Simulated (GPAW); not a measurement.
# Core-hole calculation of the Sc K edge in ScF3 (R-3c)

What does one-electron theory with a core hole give for the Sc K edge of ScF3 (R-3c)?

Main program and level: GPAW 26.7.0; X-ray absorption from dipole matrix elements to empty bands, plane-wave PAW LDA.

## 1. The structure

It takes space group R-3c (No. 167, trigonal). Conventional cell: a = 5.244 Å, b = 5.244 Å, c = 14.109 Å, α = 90.00°, β = 90.00°, γ = 120.00°. Sc has 6 F at 1.99 Å nearest. F has 2 Sc at 1.99 Å nearest. Farther neighbours and most contacts between anions are not listed.

## 2. The field without a hole

The ground state comes first: it tells whether the system has a gap, which decides how the excited electron is treated.

Input file scf.py:

```python
import numpy as np
from ase import Atoms
from ase.parallel import parprint, paropen
from gpaw import GPAW, PW, FermiDirac, Mixer, MixerDif, setup_paths
from gpaw.test import gen
setup_paths.insert(0, '.')
gen('Sc', name='nch1s', xcname='LDA', corehole=(1, 0, 0), write_xml=True)
from gpaw.mpi import world
world.barrier()

atoms = Atoms('Sc2F6',
    cell=[[2.62222037, 1.51393964, 4.70307],
     [-2.62222037, 1.51393964, 4.70307],
     [0, -3.02787928, 4.70307]],
    scaled_positions=[[0, 0, 0],
     [0.5, 0.5, 0.5],
     [0.25, 0.8523, 0.6477],
     [0.8523, 0.6477, 0.25],
     [0.6477, 0.25, 0.8523],
     [0.75, 0.1477, 0.3523],
     [0.1477, 0.3523, 0.75],
     [0.3523, 0.75, 0.1477]],
    pbc=True)
atoms.calc = calc = GPAW(legacy_gpaw=True, mode=PW(500, force_complex_dtype=True), xc='LDA', setups={0: 'nch1s'},
    kpts={'size': (6, 6, 6), 'gamma': True}, occupations=FermiDirac(0.05),
    charge=0, mixer=Mixer(0.1, 5, 50), maxiter=150,
    convergence={'density': 0.0001, 'eigenstates': 1e-6}, txt='scf.txt')
energy = atoms.get_potential_energy() + calc.get_reference_energy()
ef = calc.get_fermi_level()
out = dict(energy=energy, fermi=ef, forces=atoms.get_forces().tolist())
parprint(f'all-electron energy {energy:.4f} eV, Fermi level {ef:.4f} eV')
ev = np.array([[calc.get_eigenvalues(k, s) for k in range(len(calc.get_ibz_k_points()))] for s in range(calc.get_number_of_spins())])
out['homo'], out['lumo'], out['counts'] = ev[ev < ef].max(), ev[ev > ef].min(), sorted(set((ev < ef).sum((0, 2)).tolist()))
out['filled'] = (ev[:, 0] < ef).sum(1).tolist()
import json
with paropen('out.json', 'w') as f:
    json.dump(out, f)
```

Run with:

```sh
OMP_NUM_THREADS=1 mpirun -n 2 gpaw python scf.py
```

Numbers of over 12 decimals in the logs are rounded to 6 here.

Log:

```text
Input parameters:
  convergence: {density: 0.0001,
                eigenstates: 1e-06}
  kpts: {gamma: True,
         size: (6, 6, 6)}
  maxiter: 150
  mixer: {backend: pulay,
          beta: 0.1,
          method: separate,
          nmaxold: 5,
          weight: 50}
  mode: {ecut: 500.0,
         force_complex_dtype: True,
         name: pw}
  occupations: {fixmagmom: False,
                name: fermi-dirac,
                width: 0.05}
  setups: {0: nch1s}

Initialize ...

[... PAW data sets ...]

Reference energy: -57677.009178  # eV

Spin-paired calculation

[... convergence settings ...]
Symmetries present (total): 2
  [... symmetry matrices ...]

216 k-points: 6 x 6 x 6 Monkhorst-Pack grid + [1/12,1/12,1/12]
112 k-points in the irreducible part of the Brillouin zone
       k-points in crystal coordinates                weights
   0:     0.00000000    0.00000000    0.00000000          1/216
   1:     0.00000000    0.00000000    0.16666667          2/216
   2:     0.00000000    0.00000000    0.33333333          2/216
   3:     0.00000000    0.00000000    0.50000000          1/216
   4:     0.00000000    0.16666667   -0.33333333          2/216
   5:     0.00000000    0.16666667   -0.16666667          2/216
   6:     0.00000000    0.16666667    0.00000000          2/216
   7:     0.00000000    0.16666667    0.16666667          2/216
   8:     0.00000000    0.16666667    0.33333333          2/216
   9:     0.00000000    0.16666667    0.50000000          2/216
          ...
 111:     0.50000000    0.50000000    0.50000000          1/216

Wave functions: Plane wave expansion
  Cutoff energy: 500.000 eV
  Number of coefficients (min, max): 2828, 2892
  Pulay-stress correction: 0.000000 eV/Ang^3 (de/decut=0.000000)
  Using FFTW library
  Wavefunction extrapolation:
    Improved wavefunction reuse through dual PAW basis

Occupation numbers: Fermi-Dirac:
  width: 0.0500  # eV

Eigensolver
   Davidson(niter=2)

Densities:
  Coarse grid: 30*30*30 grid
  Fine grid: 60*60*60 grid
  Total Charge: 0.000000

Density mixing:
  Method: separate
  Backend: pulay
  Linear mixing parameter: 0.1
  old densities: 5
  Width of damping distribution: 1.1
  Damping of long wavelength oscillations: 50

[... Hamiltonian set-up ...]
Number of atoms: 8
Number of atomic orbitals: 50
Number of bands in calculation: 43
Number of valence electrons: 64
Bands to converge: occupied

... initialized

Initializing position-dependent things.

Density initialized from atomic densities
Creating initial wave functions:
  43 bands from LCAO basis set

              F
        F     F
            Sc
          F     F
          F

            Sc

Atomic positions and initial magnetic moments

Positions:
   0 Sc     0.000000    0.000000    0.000000    ( 0.0000,  0.0000,  0.0000)
   1 Sc     0.000000    0.000000    7.054605    ( 0.0000,  0.0000,  0.0000)
   2 F     -1.579363   -0.292342    8.230373    ( 0.0000,  0.0000,  0.0000)
   3 F      0.536506    1.513940    8.230373    ( 0.0000,  0.0000,  0.0000)
   4 F      1.042857   -1.221598    8.230373    ( 0.0000,  0.0000,  0.0000)
   5 F      1.579363    0.292342    5.878838    ( 0.0000,  0.0000,  0.0000)
   6 F     -0.536506   -1.513940    5.878838    ( 0.0000,  0.0000,  0.0000)
   7 F     -1.042857    1.221598    5.878838    ( 0.0000,  0.0000,  0.0000)

Unit cell:
           periodic     x           y           z      points  spacing
  1. axis:    yes    2.622220    1.513940    4.703070    30     0.1441
  2. axis:    yes   -2.622220    1.513940    4.703070    30     0.1441
  3. axis:    yes    0.000000   -3.027879    4.703070    30     0.1441

  Lengths:   5.593471   5.593471   5.593471
  Angles:   55.912885  55.912885  55.912885

Effective grid spacing dv^(1/3) = 0.1607

iter:   1   -59.212409
iter:   2   -57.462611   -0.66  -1.16
iter:   3   -55.475662   -0.46  -1.25
iter:   4   -55.511228   -1.07  -1.51
iter:   5   -55.521573   -1.76  -1.66
iter:   6   -55.500832c  -1.79  -2.35
iter:   7   -55.501177c  -2.61  -2.64
iter:   8   -55.499022c  -3.35  -2.65
iter:   9   -55.499249c  -4.01  -2.77
iter:  10   -55.499218c  -4.85  -3.34
iter:  11   -55.499084c  -4.12  -3.37
iter:  12   -55.499002c  -5.21  -3.45
iter:  13   -55.499002c  -5.85  -4.23c
iter:  14   -55.499002c  -6.75c -4.37c

Converged after 14 iterations.

Dipole moment: (-0.000000, -0.000000, 0.000000) |e|*Ang

Energy contributions relative to reference atoms: (reference = -57677.009178)

Kinetic:        +55.697140
Potential:      -63.452566
External:        +0.000000
XC:             -49.132949
Entropy (-ST):   -0.000000
Local:           +1.389373
SIC:             +0.000000
--------------------------
Free energy:    -55.499002
Extrapolated:   -55.499002

Showing only first 2 kpts
 Kpt  Band  Eigenvalues  Occupancy
  0    30     -1.82761    2.00000
  0    31     -1.82756    2.00000
  0    32      4.90352    0.00000
  0    33      4.90353    0.00000

  1    30     -1.84765    2.00000
  1    31     -1.82640    2.00000
  1    32      4.99430    0.00000
  1    33      5.00608    0.00000

Fermi level: 0.92130

Gap: 6.721 eV
Transition (v -> c):
  (s=0, k=29, n=31, [0.17, -0.17, 0.17]) -> (s=0, k=0, n=32, [0.00, 0.00, 0.00])
Direct/indirect transitions are different
Direct gap: 6.728 eV
Transition at: (s=0, k=95, n=31, [0.50, 0.00, 0.50])

Forces in eV/Ang:
  0 Sc    0.00000    0.00000    0.00000
  1 Sc    0.00000    0.00000    0.00000
  2 F     0.00853   -0.01585    0.00049
  3 F    -0.01786    0.00050    0.00051
  4 F     0.00949    0.01545    0.00046
  5 F    -0.00853    0.01585   -0.00049
  6 F     0.01786   -0.00050   -0.00051
  7 F    -0.00949   -0.01545   -0.00046
Scalar-relativistic atomic LDA calculation for Sc (Scandium, Z=21)
Core hole in 1s state (1s occupation: 2.0)
600 radial gridpoints.
|------------------------------------------------|
|------------------------------------------------|
[... the atom generator's iteration count ...]

Energy contributions:
-------------------------
Kinetic:     +767.457608
XC:           -37.092069
Potential:  -1492.606323
-------------------------
Total:       -762.240784

state      eigenvalue         ekin         rmax
-----------------------------------------------
1s^2.0 :  -161.115533   213.479235        0.048
2s^2.0 :   -17.378234    36.310250        0.284
2p^6.0 :   -14.259882    35.282801        0.232
3s^2.0 :    -2.010394     7.346128        0.926
3p^6.0 :    -1.233599     6.170333        0.967
3d^1.0 :    -0.125875     2.904225        1.096
4s^2.0 :    -0.157729     0.781674        3.069
4p^0.0 :    -0.055869     0.428549        4.035
-----------------------------------------------
(units: Bohr and Hartree)

Generating PAW setup
Kinetic energy of the core from tauc = 714.815722
Cutoffs:
rc(s)=2.320
rc(p)=2.420
rc(d)=2.260
rc(vbar)=2.260
rc(comp)=2.320
rc(nct)=2.420

Kinetic energy of the core states: 711.275779
Charge: 0.0
Core electrons: 10.0
Valence electrons: 11.0
Pseudo-core charge: 0.000003
Shape function alpha=1.858
Pseudo-electron charge 5.370589
state    eigenvalue         norm
--------------------------------
3s(2) :    -2.010394     0.485647
4s(2) :    -0.157729     0.974367
3p(6) :    -1.233599     0.308068
4p(0) :    -0.055869     0.980668
3d(1) :    -0.125875     0.602148
*d    :     0.874125
--------------------------------

Diagonalizing with gridspacing h=0.050

state   all-electron     PAW
-------------------------------
3s:      -2.010394    -2.010857
3p:      -1.233599    -1.234662
3d:      -0.125875    -0.126424
*f:                    0.063053
-------------------------------
all-electron energy -57732.5082 eV, Fermi level 0.9213 eV
```

Elapsed: 2.4 min, on 2 MPI ranks of Arm Neoverse V2, shared host; peak memory 0.41 GiB.

The mesh shows a gap of 6.72 eV, so the hole is first treated in a charged cell, without the excited electron.

## 3. Reference energy of the cell

The photon energy needs a difference of total energies, so the cell and mesh of the coming hole run are first run without a hole.

This run holds the same structure in another cell (a 5.593 → 5.244 Å, b 5.593 → 5.244 Å, α 55.9 → 118.0°, β 55.9 → 118.0°, γ 55.9 → 60.0°).

scf.py: that of step 2 with these lines changed.

```diff
@@ -11,4 +11,4 @@
 atoms = Atoms('Sc2F6',
-    cell=[[2.62222037, 1.51393964, 4.70307],
-     [-2.62222037, 1.51393964, 4.70307],
+    cell=[[2.62222037, 4.54181892, 0],
+     [-2.62222037, 4.54181892, 0],
      [0, -3.02787928, 4.70307]],
@@ -16,11 +16,11 @@
      [0.5, 0.5, 0.5],
-     [0.25, 0.8523, 0.6477],
-     [0.8523, 0.6477, 0.25],
-     [0.6477, 0.25, 0.8523],
-     [0.75, 0.1477, 0.3523],
-     [0.1477, 0.3523, 0.75],
-     [0.3523, 0.75, 0.1477]],
+     [0.25, 0.8523, 0.75],
+     [0.8523, 0.6477, 0.75],
+     [0.6477, 0.25, 0.75],
+     [0.75, 0.1477, 0.25],
+     [0.1477, 0.3523, 0.25],
+     [0.3523, 0.75, 0.25]],
     pbc=True)
 atoms.calc = calc = GPAW(legacy_gpaw=True, mode=PW(500, force_complex_dtype=True), xc='LDA', setups={0: 'nch1s'},
-    kpts={'size': (6, 6, 6), 'gamma': True}, occupations=FermiDirac(0.05),
+    kpts={'size': (4, 4, 4), 'gamma': True}, occupations=FermiDirac(0.02),
     charge=0, mixer=Mixer(0.1, 5, 50), maxiter=150,
```

Log:

```text
Input parameters:
  convergence: {density: 0.0001,
                eigenstates: 1e-06}
  kpts: {gamma: True,
         size: (4, 4, 4)}
  maxiter: 150
  mixer: {backend: pulay,
          beta: 0.1,
          method: separate,
          nmaxold: 5,
          weight: 50}
  mode: {ecut: 500.0,
         force_complex_dtype: True,
         name: pw}
  occupations: {fixmagmom: False,
                name: fermi-dirac,
[...]
4s(2) :    -0.157729     0.974367
3p(6) :    -1.233599     0.308068
4p(0) :    -0.055869     0.980668
3d(1) :    -0.125875     0.602148
*d    :     0.874125
--------------------------------

Diagonalizing with gridspacing h=0.050

state   all-electron     PAW
-------------------------------
3s:      -2.010394    -2.010857
3p:      -1.233599    -1.234662
3d:      -0.125875    -0.126424
*f:                    0.063053
-------------------------------
all-electron energy -57732.5042 eV, Fermi level 0.9205 eV
[key lines of the parts left out:]
Converged after 13 iterations.
Dipole moment: (0.000000, -0.000000, 0.000000) |e|*Ang
Free energy:    -55.495006
Fermi level: 0.92049
```

Wall time 42 s (2 MPI ranks); peak memory 0.28 GiB; 83 s of CPU time.

Reference energy: -57732.504 eV with the cores included.

(Continued in part 2 of 3.)

[Banner, clock and machine lines of the logs are left out without a mark of their own.]

[Logs are printed without paths, hosts, clocks, repeated set-up lines and the standing remarks that a program may print on its own settings, such as how far it seeks lower states.]

[Hosts, paths, dates, database ids (printed as entryN), source tags and the programs' standing remarks are cut or masked in the printed files.]

[Lists of maxima count a maximum above −3 eV only where it reaches 4 % of the highest in the window and stands out from its surroundings by 2 % of it (1.5 % where it reaches 55 %); shoulders and weaker maxima are passed over, and of the rest the first, up to two pre-edge ones and the few strongest are named.]
